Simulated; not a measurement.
# I(V) of Al(100) + 1 ML N (top) / vacuum / Al(100), part 2 of 2

Does a monolayer on one electrode make the current depend on the sign of the bias? Case: Al(100) + 1 ML N (top) / vacuum / Al(100).

unnamed code; plane-wave DFT, PBE, PAW files; relaxation of a short slab with its outermost layers held (the session's first sound run).

So far. Step 2 (Relaxation of a short slab): The largest force component on a free atom ends at 0.0054 eV/Å, under the tolerance of 0.03, after 6 steps.

## Step 3: Under bias

Bulk layers are now laid under and over the relaxed middle, so that the leads repeat exactly. The density is solved on a 7×7 mesh with one point along the slab's normal, since vacuum closes the cell; the transmission takes a finer 14×14 mesh, because tunnelling weighs small parts of the zone. The current is taken at 300 K, and the energy step of 0.036 eV resolves that Fermi function; the density is filled with the wider smearing of 0.1 eV, which the coarser mesh needs. The outer part of each lead acts as a reservoir. Both signs of the bias are run because the two electrodes differ.

This step: plane-wave DFT, PBE, PAW files; density and current solved under bias between two reservoirs (Landauer), middle relaxed in a short slab, bulk layers laid on.

System of this step: Al(100) + 1 ML N (top) / vacuum / Al(100). The cell holds 26 atoms: 25 Al and 1 N. Its edges and angles: a = 2.862 Å, b = 2.862 Å, c = 67.535 Å, α = 90.0°, β = 90.0°, γ = 90.0°. It derives from Al. Regions: left lead, 14 atoms (13 Al and 1 N); right lead, 12 atoms (12 Al). Vacuum lies along c.

Contents of input.yaml:

```yaml
crystal:
  lattice:
    - [2.862347037, 0.0, 0.0]
    - [0.0, 2.862347037, 0.0]
    - [0.0, 0.0, 67.53500018]
  atoms:
    - { symbol: Al, position: [0.0, 0.0, 0.103649959] }
    - { symbol: Al, position: [0.5, 0.5, 0.1336193822] }
    - { symbol: Al, position: [0.0, 0.0, 0.1635888054] }
    - { symbol: Al, position: [0.5, 0.5, 0.1935582286] }
    - { symbol: Al, position: [0.0, 0.0, 0.2235276517] }
    - { symbol: Al, position: [0.5, 0.5, 0.2534970749] }
    - { symbol: Al, position: [0.0, 0.0, 0.2834664981] }
    - { symbol: Al, position: [0.5, 0.5, 0.3134359213] }
    - { symbol: Al, position: [0.0, 0.0, 0.3434053445] }
    - { symbol: Al, position: [0.5, 0.5, 0.3733747676] }
    - { symbol: Al, position: [0.0, 0.0, 0.4033441908] }
    - { symbol: Al, position: [0.5, 0.5, 0.4342076899] }
    - { symbol: Al, position: [0.0, 0.0, 0.4634448141] }
    - { symbol: "N", position: [0.0, 0.0, 0.4902904945] }
    - { symbol: Al, position: [0.0, 0.0, 0.5651505778] }
    - { symbol: Al, position: [0.5, 0.5, 0.5966558092] }
    - { symbol: Al, position: [0.0, 0.0, 0.6266252324] }
    - { symbol: Al, position: [0.5, 0.5, 0.6565946555] }
    - { symbol: Al, position: [0.0, 0.0, 0.6865640787] }
    - { symbol: Al, position: [0.5, 0.5, 0.7165335019] }
    - { symbol: Al, position: [0.0, 0.0, 0.7465029251] }
    - { symbol: Al, position: [0.5, 0.5, 0.7764723483] }
    - { symbol: Al, position: [0.0, 0.0, 0.8064417714] }
    - { symbol: Al, position: [0.5, 0.5, 0.8364111946] }
    - { symbol: Al, position: [0.0, 0.0, 0.8663806178] }
    - { symbol: Al, position: [0.5, 0.5, 0.896350041] }
kpoints:
  mp_grid: { grid: [7, 7, 1] }
hamiltonian:
  xc: pbe
scf:
  occupations: { method: fermi_dirac, width: 0.1 }
  max_iter: 80
output:
  current_voltage:
    leads: [[4, 6], [20, 22]]
    bias: [0.5, -0.5, 1.0, -1.0]
    kmesh: [14, 14]
    de: 0.036
    electrode_ends: [13, 14]
  write_potential: true
  write_density: true
  volumetric_format: npy
  elf: true
```

Started as:

```sh
$ dft run input.yaml --threads 8 --pin off --max-ram 14336MiB --backend cpu --events-out ev --progress --plain --runs-dir out
```

Numbers of over 12 decimals in the logs are rounded to 6 here.

Log:

```text
[...]
Crystal: 26 atoms, lattice volume = 553.316 Å³
Basis set: ecut = 420 eV, 10837 PW (Γ)
Bands: 66, of which v1, the nominal top of the filled ones, is band 40 counted from 1 (39 counted from 0)
Symmetry: 8 space group operations
[...]
k-points: 10 of 49
[...]
SCF iter   1: F=—  HF=-13826.854775 eV  |F-HF|=—  |Δ(HF+E_count)|=         —  Δρ=4.86e-2  dr2=3.74e3  ethr=1.77e-3  ⟨swp⟩=12.2  Hψ=4377  notcnv=0  defer=24
[...]
SCF iter  11: F=-13816.854563 eV  HF=-13816.854563 eV  |F-HF|=1.68e-8  |Δ(HF+E_count)|=   2.38e-8  Δρ=8.33e-7  dr2=2.03e-8  ethr=1.25e-10  ⟨swp⟩=39.1  Hψ=4501  notcnv=0
the search or the solves at the SCF's close seem to have found levels that the self-consistency loop had missed (the run counts 1). By its estimate they hold under 1e-12 electrons; where the run keeps them, the occupations were computed again with them
SCF 1 converged in 11 iterations: F = -13816.854563 eV  dr2 = 2.03e-8
[...]
bias +0 V, iteration  1: dr2 1.36e-1 eV, mean Fermi level 4.9126 eV
bias +0 V, iteration  2: dr2 5.16e-4 eV, mean Fermi level 4.9069 eV
bias +0 V, iteration  3: dr2 8.54e-5 eV, mean Fermi level 4.9064 eV
bias +0 V, iteration  4: dr2 9.04e-6 eV, mean Fermi level 4.9062 eV
bias +0 V, iteration  5: dr2 1.22e-6 eV, mean Fermi level 4.9060 eV
bias +0 V, iteration  6: dr2 3.94e-8 eV, mean Fermi level 4.9060 eV
bias +0.5 V, iteration  1: dr2 1.03e2 eV, mean Fermi level 4.8557 eV
bias +0.5 V, iteration  2: dr2 5.58e0 eV, mean Fermi level 4.8886 eV
bias +0.5 V, iteration  3: dr2 2.92e-1 eV, mean Fermi level 4.8935 eV
bias +0.5 V, iteration  4: dr2 2.19e-3 eV, mean Fermi level 4.8954 eV
bias +0.5 V, iteration  5: dr2 1.64e-4 eV, mean Fermi level 4.8957 eV
bias +0.5 V, iteration  6: dr2 4.44e-5 eV, mean Fermi level 4.8952 eV
bias +0.5 V, iteration  7: dr2 2.34e-5 eV, mean Fermi level 4.8948 eV
bias +0.5 V, iteration  8: dr2 8.31e-7 eV, mean Fermi level 4.8950 eV
bias +0.5 V, iteration  9: dr2 7.24e-8 eV, mean Fermi level 4.8950 eV
bias -0.5 V, iteration  1: dr2 1.42e-3 eV, mean Fermi level 4.9162 eV
bias -0.5 V, iteration  2: dr2 5.71e-5 eV, mean Fermi level 4.9174 eV
bias -0.5 V, iteration  3: dr2 4.33e-6 eV, mean Fermi level 4.9174 eV
bias -0.5 V, iteration  4: dr2 1.97e-6 eV, mean Fermi level 4.9174 eV
bias -0.5 V, iteration  5: dr2 1.66e-7 eV, mean Fermi level 4.9174 eV
bias -0.5 V, iteration  6: dr2 2.01e-8 eV, mean Fermi level 4.9174 eV
bias +1 V, iteration  1: dr2 7.85e-3 eV, mean Fermi level 4.8815 eV
bias +1 V, iteration  2: dr2 4.34e-4 eV, mean Fermi level 4.8850 eV
bias +1 V, iteration  3: dr2 8.04e-5 eV, mean Fermi level 4.8850 eV
bias +1 V, iteration  4: dr2 2.58e-6 eV, mean Fermi level 4.8854 eV
bias +1 V, iteration  5: dr2 1.76e-7 eV, mean Fermi level 4.8854 eV
bias +1 V, iteration  6: dr2 3.97e-8 eV, mean Fermi level 4.8854 eV
bias -1 V, iteration  1: dr2 7.28e-3 eV, mean Fermi level 4.9250 eV
bias -1 V, iteration  2: dr2 3.46e-4 eV, mean Fermi level 4.9291 eV
bias -1 V, iteration  3: dr2 2.06e-5 eV, mean Fermi level 4.9298 eV
bias -1 V, iteration  4: dr2 4.45e-6 eV, mean Fermi level 4.9302 eV
bias -1 V, iteration  5: dr2 6.17e-7 eV, mean Fermi level 4.9302 eV
bias -1 V, iteration  6: dr2 4.31e-8 eV, mean Fermi level 4.9302 eV
transmission: 137 of 1332 steps passed
transmission: 269 of 1332 steps passed
[...]
transmission: 1332 of 1332 steps passed
WARN: The output density's exchange-correlation potential varies sharply where the density is thin. Do not read a vacuum level from v_tot or v_xc, or from such a field of the output density. On a cell that repeats whose density bears no net charge and no dipole along the vacuum's axis use v_es (v_loc + v_h of the components); under efield.dipole_correction with no amplitude use v_es + v_field, which holds any externa [...]
SCF converged after 11 iterations
Free energy (F): -13816.854563 eV
[...]
Internal energy: -13816.517531 eV  (E = F + TS)
E sigma→0 (E₀):  -13816.686047 eV
Entropy (-TS):   -0.337032 eV (-12.963 meV/atom)
Fermi energy:    4.916817 eV
[...]
--- Band table (eV; the first three rows and the last of 10) ---
  k-point 0: bands = [... 36 lower, 7.4687, 8.1672, 8.5353, 9.0303, 9.3573, 9.9464, 10.1641, 10.1968, ... 22 higher]
  k-point 1: bands = [... 36 lower, 6.5565, 6.7190, 6.7519, 6.8932, 6.9835, 7.2532, 7.3507, 7.3807, ... 22 higher]
  k-point 2: bands = [... 36 lower, 3.8000, 4.0672, 4.1684, 4.5562, 4.7515, 5.1474, 5.3584, 5.4266, ... 22 higher]
  k-point 9: bands = [... 36 lower, 4.0551, 4.1211, 4.2698, 4.3745, 4.4206, 4.5451, 4.7622, 4.7926, ... 22 higher]
--- Current–voltage curve ---
  leads      : [4, 6] from 7.00 to 27.24 and [20, 22] from 40.30 to 60.54 Å, reservoirs outside 19.88 and 47.66
  electrodes : end at 33.11 and 38.17 Å
  density    : 116 bands, filled at a thermal energy of 1.000e-1 eV; current at 300 K
  bias (V)   current (A)   every other point   every other energy   edges, levels   drop (V)   electrons moved   misfit (meV)   iterations
        +0      0.0000e0            0.0000e0             0.0000e0        0.0000e0     +0.000            0.00e0           22.0   6
      +0.5     1.6117e-7           1.8597e-7            1.6133e-7      1.1240e-11     +0.495           7.28e-3           23.8   9
      -0.5    -7.3057e-8          -3.2895e-8           -7.3022e-8      1.8115e-11     -0.496          -7.36e-3           22.4   6
        +1     3.7780e-7           4.9810e-7            3.7815e-7      1.4955e-10     +0.989           1.45e-2           24.9   6
        -1    -8.7520e-8          -8.5644e-8           -8.7579e-8      2.3406e-11     -0.991          -1.47e-2           22.8   6
  At 0 V the conductance is 1.3910e-7 S, 1.6977e12 S/m².
```

The job ended after 6.5 min (8 threads of Arm Neoverse N1, shared host; peak memory 2.7 GiB; 41 min of CPU time).

This step gave:

```yaml
free_energy: -13816.8546 eV
energy_at_zero_smearing: -13816.6860 eV
fermi_energy: 4.917 eV
conductance_at_0_v: 1.70e12 S/m²
conductance_at_0_v_per_cell: 0.001795 G₀
current_at_0p5_v: 1.61e-7 A
voltage_drop_at_0p5_v: 0.4945 V
current_at_minus_0p5_v: -7.31e-8 A
voltage_drop_at_minus_0p5_v: -0.4956 V
current_at_1_v: 3.78e-7 A
voltage_drop_at_1_v: 0.9886 V
current_at_minus_1_v: -8.75e-8 A
voltage_drop_at_minus_1_v: -0.9914 V
cell_area: 8.193 Å²
i_v_at_the_lowest_positive_bias_per_cell: 0.004160 G₀
```

Cell area 8.193 Å². Table of current through one cell, I by bias:

| bias (V) | current through one cell, I (nA) |
| --- | --- |
| -1.000 | -87.5 |
| -0.500 | -73.1 |
| 0.000 | 0 |
| 0.500 | 161 |
| 1.000 | 378 |

Curves for up to five of the biases; the window between the two Fermi levels is ±V/2. Transmission per spin, zone mean against energy, zero at the mean Fermi level; read off at these points:

| energy (eV) | 0 V | 0.5 V | -0.5 V | 1 V | -1 V |
| --- | --- | --- | --- | --- | --- |
| -0.792 | - | - | - | 0.00409 | 9.2e-4 |
| -0.720 | - | - | - | 0.00408 | 0.00348 |
| -0.648 | - | - | - | 0.0115 | 1.0e-3 |
| -0.612 | - | - | - | 0.00439 | 9.9e-4 |
| -0.540 | - | 0.00331 | 0.00200 | 0.00359 | 8.8e-4 |
| -0.468 | - | 0.00395 | 0.00200 | 0.00327 | 0.0322 |
| -0.396 | - | 0.00498 | 0.00189 | 0.00347 | 7.0e-4 |
| -0.360 | - | 0.00345 | 0.00178 | 0.00386 | 7.0e-4 |
| -0.288 | 0.00288 | 0.00320 | 0.00259 | 0.00490 | 7.7e-4 |
| -0.216 | 0.00319 | 0.00335 | 0.00208 | 0.00655 | 9.0e-4 |
| -0.180 | 0.00506 | 0.00342 | 0.00219 | 0.00418 | 9.4e-4 |
| -0.144 | 0.00279 | 0.00352 | 0.00158 | 0.00405 | 0.00105 |
| -0.108 | 0.00234 | 0.00364 | 0.00137 | 0.00440 | 0.00130 |
| -0.036 | 0.00178 | 0.00507 | 0.00116 | 0.00548 | 0.00174 |
| 0.000 | 0.00171 | 0.0124 | 0.00126 | 0.00610 | 0.00144 |
| 0.036 | 0.00177 | 0.00415 | 0.00242 | 0.00755 | 0.00235 |
| 0.108 | 0.00187 | 0.00323 | 0.00187 | 0.00440 | 0.00109 |
| 0.144 | 0.00166 | 0.00330 | 0.00189 | 0.00429 | 0.00106 |
| 0.216 | 0.00195 | 0.00298 | 0.00150 | 0.00453 | 7.5e-4 |
| 0.288 | 0.00168 | 0.00366 | 0.00167 | 0.00704 | 9.0e-4 |
| 0.360 | - | 0.00258 | 0.00136 | 0.00386 | 8.2e-4 |
| 0.396 | - | 0.00227 | 0.00148 | 0.00416 | 8.6e-4 |
| 0.468 | - | 0.00430 | 0.00153 | 0.00248 | 0.00112 |
| 0.540 | - | 0.00359 | 0.00112 | 0.00313 | 0.00101 |
| 0.612 | - | - | - | 0.00294 | 0.00112 |
| 0.648 | - | - | - | 0.00265 | 0.00124 |
| 0.720 | - | - | - | 0.00345 | 0.00161 |
| 0.792 | - | - | - | 0.00253 | 0.00129 |

Open channels of the leads at 0 V, zone mean against energy, zero at the Fermi level:

| energy (eV) | channels left | channels right |
| --- | --- | --- |
| -0.288 | 1.62 | 1.62 |
| -0.252 | 1.62 | 1.54 |
| -0.216 | 1.56 | 1.56 |
| -0.180 | 1.56 | 1.60 |
| -0.144 | 1.60 | 1.60 |
| -0.108 | 1.60 | 1.62 |
| -0.072 | 1.66 | 1.66 |
| -0.036 | 1.66 | 1.66 |
| 0.000 | 1.70 | 1.62 |
| 0.036 | 1.62 | 1.62 |
| 0.072 | 1.62 | 1.62 |
| 0.108 | 1.62 | 1.70 |
| 0.144 | 1.70 | 1.68 |
| 0.180 | 1.68 | 1.67 |
| 0.216 | 1.67 | 1.63 |
| 0.252 | 1.63 | 1.63 |
| 0.288 | 1.63 | 1.63 |

The Hartree potential energy less that at 0 V, planar mean by z:

| z (Å) | 0.5 V (eV) | -0.5 V (eV) | 1 V (eV) | -1 V (eV) |
| --- | --- | --- | --- | --- |
| 0.0 | -0.0151 | 0.00556 | -0.0391 | 0.0026 |
| 2.5 | 0.105 | -0.115 | 0.204 | -0.242 |
| 5.0 | 0.216 | -0.222 | 0.433 | -0.454 |
| 7.5 | 0.239 | -0.233 | 0.479 | -0.467 |
| 10.0 | 0.239 | -0.236 | 0.479 | -0.471 |
| 12.5 | 0.239 | -0.244 | 0.479 | -0.484 |
| 15.0 | 0.239 | -0.240 | 0.479 | -0.478 |
| 17.5 | 0.238 | -0.231 | 0.477 | -0.461 |
| 20.0 | 0.238 | -0.234 | 0.478 | -0.468 |
| 22.5 | 0.239 | -0.238 | 0.478 | -0.475 |
| 25.0 | 0.238 | -0.238 | 0.477 | -0.475 |
| 27.5 | 0.238 | -0.238 | 0.476 | -0.474 |
| 30.0 | 0.238 | -0.238 | 0.477 | -0.475 |
| 32.5 | 0.236 | -0.237 | 0.473 | -0.473 |
| 35.0 | 0.0400 | -0.0359 | 0.0813 | -0.0672 |
| 37.5 | -0.261 | 0.263 | -0.519 | 0.527 |
| 40.0 | -0.260 | 0.261 | -0.517 | 0.523 |
| 42.5 | -0.260 | 0.261 | -0.517 | 0.523 |
| 45.0 | -0.260 | 0.261 | -0.517 | 0.523 |
| 47.5 | -0.256 | 0.261 | -0.510 | 0.523 |
| 50.0 | -0.254 | 0.261 | -0.505 | 0.523 |
| 52.5 | -0.262 | 0.262 | -0.520 | 0.525 |
| 55.0 | -0.264 | 0.261 | -0.526 | 0.524 |
| 57.5 | -0.259 | 0.261 | -0.518 | 0.524 |
| 60.0 | -0.258 | 0.261 | -0.513 | 0.523 |
| 62.5 | -0.243 | 0.240 | -0.491 | 0.480 |
| 65.0 | -0.136 | 0.128 | -0.284 | 0.252 |

ELF in the ca plane at fractional y = 0.000, with atoms of Al and N within 0.2 Å of it. It is the smooth field of the valence electrons, not physical close to the nuclei.

Ten even steps from '0' (0.00) to '9' (0.93), each cell a mean:
```
54223541103542234410049857997200036872212443
65444564235654345652147878974100025786435544
65555666666655556776444455531000014688876655
66666666666666666676532111100000013578876566
66666666666666666676533333210000013678876566
65445666456654455664346677763000025788666555
54333552014643335520048878996200036884113543
53223430212542224301139836997300036862521432
```
Columns run along c (16.0 Å, from fractional 0.36 to 0.60 of the cell), rows up along a (2.9 Å). Atoms in or near the plane, at fractional coordinates: Al at (0.40, 0.00), Al at (0.46, 0.00), N at (0.49, 0.00), Al at (0.57, 0.00).

Electrostatic potential energy in the ca plane at fractional y = 0.000, with atoms of Al and N within 0.2 Å of it. With pseudopotentials it is smooth inside the atoms' cores, unlike the true potential.

Ten even steps from '0' (-14 eV) to '9' (12 eV), each cell a mean:
```
57887611420478876213313000399999988621430477
67777641002677777410026523799999988741002577
77777765346777777654467888999999988765345777
77667776667777677776678999999999998877667777
77777776556777777765578899999999998876556777
67777752124677777531247766899999988753124677
57777620211577776302115200599999988630211477
57887512540478876215512000299999987611540378
```
Columns run along c (16.0 Å, from fractional 0.36 to 0.60 of the cell; values clipped at the 3rd and 97th percentile), rows up along a (2.9 Å). Atoms in or near the plane, at fractional coordinates: Al at (0.40, 0.00), Al at (0.46, 0.00), N at (0.49, 0.00), Al at (0.57, 0.00).

Valence density in the ca plane at fractional y = 0.000, with atoms of Al and N within 0.2 Å of it. It is the smooth field of the valence electrons, not physical close to the nuclei.

Ten steps, logarithmic in the rise over the least value, from '0' (0.0 e/Å³) to '9' (3.6 e/Å³), each cell a mean:
```
33333333223333333332246899742000001233223333
33333343334333333433345677531000001233333333
33333344444333333443333444320000001233444333
33443334443333444443333332210000001223443333
33333344443333334443333333210000001233443333
33333344334333333443344566421000001233344333
33333343233333333432246788741000001233233333
33333332223333333332247999852000001232223333
```
Columns run along c (16.0 Å, from fractional 0.36 to 0.60 of the cell), rows up along a (2.9 Å). Atoms in or near the plane, at fractional coordinates: Al at (0.40, 0.00), Al at (0.46, 0.00), N at (0.49, 0.00), Al at (0.57, 0.00).

The biased cycles converged, and the potential of a lead differs from one period to the next by at most 25 meV, within some hundredths of an eV as wanted.

By hand: at 1 V the transmission averages 0.00486 per spin between −V/2 and V/2, so I ≈ G0 T V = 7.748×10⁻⁵ S × 0.00486 × 1 V = 3.8e-7 A, against 3.8e-7 A from the program's sum.

## Step 4: Slope of the curve

This step: plane-wave DFT, PBE, PAW files; density and current solved under bias between two reservoirs (Landauer), differences of the sweep.

dI/dV by differences against bias:

| bias (V) | dI/dV by differences (G0 a cell) |
| --- | --- |
| -0.750 | 3.7e-4 |
| -0.250 | 0.00189 |
| 0.250 | 0.00416 |
| 0.750 | 0.00559 |

Rectification, by row:

| \|V\| (V) | I(+V) / \|I(-V)\| |
| --- | --- |
| 0.5 | 2.206 |
| 1 | 4.317 |

## Step 5: Summary of results

* conductance at 0 V: 1.7e12 S/m²
* current density at -1 V: -1.07e12 A/m²
* current density at -0.5 V: -8.92e11 A/m²
* current density at 0.5 V: 1.97e12 A/m²
* current density at 1 V: 4.61e12 A/m²
* voltage drop at 1 V: 0.989 V

In words: The junction passes 4.6e12 A/m² at 1 V and has a conductance of 1.7e12 S/m² at 0 V. With 0.0018 G0 per surface cell the junction is in the tunnelling regime. 98.9 % of the bias falls between the cuts in the two leads at 1 V, the rest at the reservoirs. The conductance at 0 V is 0.43 times I/V at 0.5 V: the 0 V transmission averaged over ±0.25 eV is 0.0023; the step from there to 0.0042 is the change of the transmission under bias. On every other k-point the current differs by up to 55 % (at -0.5 V), so these currents give the order of magnitude alone. After relaxation the N layer stands 1.8 Å over the lower face and 5.1 Å under the upper one. A full monolayer in a 1×1 cell is an idealisation; many of these adsorbates order at lower coverage.

[Logs are printed without paths, hosts, clocks, repeated set-up lines and the standing remarks that a program may print on its own settings, such as how far it seeks lower states.]

[Hosts, paths, dates, database ids (printed as entryN), source tags and the programs' standing remarks are cut or masked in the printed files.]
